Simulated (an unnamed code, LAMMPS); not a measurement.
# How settings change the result for Mg2+ triflate in trimethyl phosphate and diglyme at 440 K (131 atoms), part 3 of 3

Aim: see how far forces, energy, pressure and gap of Mg2+ triflate in trimethyl phosphate and diglyme at 440 K (131 atoms) move when the settings change, and what each change costs. A setting counts as converged where the r.m.s. difference of forces stays under 1 % of the r.m.s. force.

unnamed code; Kohn-Sham DFT, PBE+D3(BJ), PAW (set soft_2), plane waves.

The cell: 26 C, 28 O, 64 H, 4 P, 2 S, 6 F and 1 Mg. The network of contacts between molecules at the start is that of the classical potential that made the cell. The density was typed from a rule of thumb and may lie off the real one at this temperature. Sampling is at Γ alone, for a cell whose shortest periodic width is 12 Å.

So far, gap on the k-mesh (eV): step 10 (the reference in detail) 4.32.

**11. Local order**

Bonds and neighbours are counted at the geometry of the runs.

Density 1.12 g/cm³, 13.00 Å³ an atom.

g(r), total and by pair (bins of 0.2 Å):

| r (Å) | total | H-H | H-O | H-C | H-F | H-P | H-S |
| --- | --- | --- | --- | --- | --- | --- | --- |
| 0.90 | 0.08 | 0.00 | 0.00 | 0.43 | 0.00 | 0.00 | 0.00 |
| 1.10 | 4.16 | 0.00 | 0.00 | 21.50 | 0.00 | 0.00 | 0.00 |
| 1.30 | 0.39 | 0.00 | 0.00 | 0.00 | 0.00 | 0.00 | 0.00 |
| 1.50 | 1.50 | 0.00 | 0.00 | 0.00 | 0.00 | 0.00 | 0.00 |
| 1.70 | 0.98 | 3.34 | 0.00 | 0.00 | 0.00 | 0.00 | 0.00 |
| 1.90 | 0.98 | 2.60 | 1.18 | 0.10 | 0.00 | 0.00 | 0.00 |
| 2.10 | 1.48 | 0.53 | 4.42 | 1.39 | 0.00 | 0.00 | 0.00 |
| 2.30 | 0.47 | 0.63 | 0.43 | 0.23 | 0.68 | 0.00 | 0.00 |
| 2.50 | 0.93 | 0.85 | 0.89 | 0.39 | 0.00 | 1.71 | 0.00 |
| 2.70 | 1.06 | 0.65 | 1.39 | 0.92 | 0.93 | 1.84 | 0.00 |
| 2.90 | 0.79 | 0.91 | 0.76 | 0.64 | 0.21 | 2.29 | 0.00 |
| 3.10 | 0.92 | 0.96 | 0.86 | 0.68 | 0.91 | 2.23 | 1.08 |
| 3.30 | 0.81 | 0.88 | 0.97 | 0.90 | 0.16 | 1.71 | 0.48 |
| 3.50 | 0.73 | 0.81 | 0.65 | 0.93 | 0.57 | 2.40 | 1.72 |
| 3.70 | 0.96 | 0.68 | 1.10 | 0.83 | 1.39 | 0.97 | 1.53 |
| 3.90 | 1.08 | 1.16 | 1.04 | 1.34 | 0.94 | 0.17 | 1.06 |
| 4.10 | 1.02 | 0.95 | 1.24 | 0.94 | 0.72 | 1.25 | 0.63 |
| 4.30 | 0.96 | 1.06 | 0.98 | 1.05 | 0.94 | 0.58 | 1.44 |
| 4.50 | 1.17 | 1.37 | 1.19 | 1.15 | 0.61 | 0.51 | 0.80 |
| 4.70 | 0.98 | 1.00 | 0.97 | 1.00 | 1.03 | 0.95 | 0.72 |
| 4.90 | 1.02 | 1.00 | 0.98 | 1.11 | 1.16 | 1.20 | 1.55 |
| 5.10 | 1.08 | 1.19 | 1.03 | 1.07 | 1.22 | 1.34 | 1.22 |
| 5.30 | 1.04 | 0.98 | 1.09 | 1.09 | 0.94 | 1.12 | 1.51 |
| 5.50 | 1.00 | 0.84 | 0.90 | 1.02 | 1.27 | 0.95 | 0.69 |
| 5.70 | 0.96 | 0.92 | 1.02 | 0.87 | 1.09 | 1.31 | 0.48 |
| 5.90 | 1.00 | 1.06 | 0.97 | 0.88 | 1.52 | 1.00 | 0.92 |

Bonds by pair of elements; cutoffs follow the first minimum of g(r), held within bounds set by covalent radii, and pairs that aren't listed don't count as bonded:

```csv
pair A-B,cutoff (Å),bonds,mean length (Å),spread (Å),shortest (Å),B about A,A about B
H-C,1.34,64,1.09,0.037,1,1,2.46
O-C,1.73,24,1.43,0.029,1.36,0.857,0.923
O-P,2.08,16,1.58,0.055,1.47,0.571,4
O-S,1.88,6,1.45,0.024,1.42,0.214,3
O-Mg,2.62,6,2.07,0.098,1.93,0.214,6
C-C,1.85,4,1.49,0.026,1.48,0.308,0.308
C-F,1.62,6,1.36,0.019,1.33,0.231,1
C-S,2.21,2,1.82,0.003,1.82,0.077,1
```

How many atoms have how many bonded neighbours:

```csv
element,mean,1,2,3,4,6
C,4,0,0,0,26,0
F,1,6,0,0,0,0
H,1,64,0,0,0,0
Mg,6,0,0,0,0,1
O,1.86,6,20,2,0,0
P,4,0,0,0,4,0
S,4,0,0,0,2,0
```

Bond angles (no mean is given where the spread exceeds 20°):

```
 angle  count  mean (°)  spread (°)
 H-C-O     64       110         4.6
 H-C-H     56       109         5.3
 O-P-O     24       109         6.6
 C-C-H     16       109         3.2
O-Mg-O     15         -           -
```

Bond length by coordination (bonds to H left out):

| element | coordination | atoms | mean bond length (Å) |
| --- | --- | --- | --- |
| O | 1 | 6 | 1.46 |
| O | 2 | 20 | 1.56 |
| O | 3 | 2 | 1.65 |

First main peaks of g(r), for some of the pairs, lie near 1.8 Å (H-H), 2.1 Å (H-O) and 1.1 Å (H-C). With the cutoffs above, all C atoms have 4, all F atoms have 1, all H atoms have 1 and all Mg atoms have 6 bonded neighbours. The H-C-O angle averages 110° with a spread of 5°.

The surroundings of C4, which bears the longest force, nearest first, numbered as they follow in the input and with coordinates relative to it.

```csv
atom,x,y,z,distance (Å),bonds,Löwdin charge (e),Fx,Fy,Fz (eV/Å)
C4,0.00,0.00,0.00,0.00,4,-0.10,-3.97,2.66,1.75
H15,0.90,-0.36,-0.23,1.00,1,0.23,4.15,-0.87,-0.92
H16,-0.49,0.45,-0.85,1.08,1,0.19,-0.17,-0.05,-0.95
O5,0.02,1.07,1.03,1.48,2,-0.37,1.50,0.16,-1.08
C3,-0.74,-1.19,0.48,1.48,4,-0.07,-0.03,-1.97,-1.65
H13,-0.43,-1.35,1.50,2.06,1,0.19,-0.28,-0.29,1.01
H14,-0.36,-2.06,-0.09,2.09,1,0.20,-0.08,0.05,-0.15
C6,0.75,2.22,0.45,2.38,4,-0.06,-0.61,0.05,2.02
```

The column of bonds counts only the pairs H-C within 1.34 Å, O-C within 1.73 Å, O-P within 2.08 Å, O-S within 1.88 Å, O-Mg within 2.62 Å, C-C within 1.85 Å, C-F within 1.62 Å, C-S within 2.21 Å; other neighbours, such as metal atoms beside each other in a compound, aren't counted, and periodic images can show an atom twice.

**12. Outcome**

```yaml
free_energy_per_atom: -267.3993 eV/atom
pressure: 1.198 GPa
r_m_s_force_component: 1.056 eV/Å
spacing_of_highest_filled_and_lowest_empty_level: 4.321 eV
wall_time_of_the_6_dft_runs: 5.5 min
```

Tightening the reference moves its forces by 0.38 % with a cutoff of 500 eV, within the tolerance. No finished run tests a denser k-mesh on its own, so convergence there is open. Of the other numerical variants, scf.convergence.dr2_threshold = 1e-11 (0.001 %) and support functions low (0.51 %) stay within 1 % of the reference. Among the changes of functional, dispersion, potentials or spin set against this reference, rPW86 exchange with PBE correlation+rVV10 moves the forces most, by 133 meV/Å r.m.s. (13 %). At 131 atoms the run with support functions low takes roughly 7.7 times the time of plane waves (whose run also made extra analyses, so the like-for-like ratio is larger), in 16 SCF cycles against 11. Differences between support functions and plane waves include what basis error the plane-wave run still has.

Between filled and empty levels lie 4.32 eV (at Γ alone); a semilocal functional tends to put such gaps too low. In a disordered cell it changes from sample to sample and from frame to frame. With the cutoffs above, all C atoms have 4, all F atoms have 1, all H atoms have 1 and all Mg atoms have 6 bonded neighbours.

What to keep in mind: The force components of 1.1 eV/Å r.m.s. hold both thermal displacement and the mismatch between the potential that made the cell and DFT, above all in bond lengths inside molecules. The pressure of a single frame lacks the kinetic term.

Measured cost of this study's runs, whether or not they are used above (MgP4H64C26S2O28F6, 131 atoms), on shared hosts:

| program | run | level | k-mesh | cutoff | hardware | runs | wall time |
| --- | --- | --- | --- | --- | --- | --- | --- |
| unnamed code | SCF and DOS | PBE+D3(BJ) | 1×1×1 | 420 eV | 4 threads of Arm Neoverse V2 | 2 | 24 to 28 s each |
| unnamed code | SCF and DOS | – | 1×1×1 | 420 eV | 4 threads of Arm Neoverse V2 | 1 | 37 s |
| unnamed code | SCF and DOS | PBE+D3(BJ), low-accuracy support functions | 1×1×1 | 420 eV | 4 threads of Arm Neoverse V2 | 1 | 3.1 min |
| unnamed code | SCF and DOS | PBE+D3(BJ) | 1×1×1 | 500 eV | 4 threads of Arm Neoverse V2 | 1 | 29 s |
| unnamed code | SCF and DOS | RPBE+D3(BJ) | 1×1×1 | 420 eV | 4 threads of Arm Neoverse V2 | 1 | 25 s |

[Logs are printed without paths, hosts, clocks, repeated set-up lines and the standing remarks that a program may print on its own settings, such as how far it seeks lower states.]

[Hosts, paths, dates, database ids (printed as entryN), source tags and the programs' standing remarks are cut or masked in the printed files.]
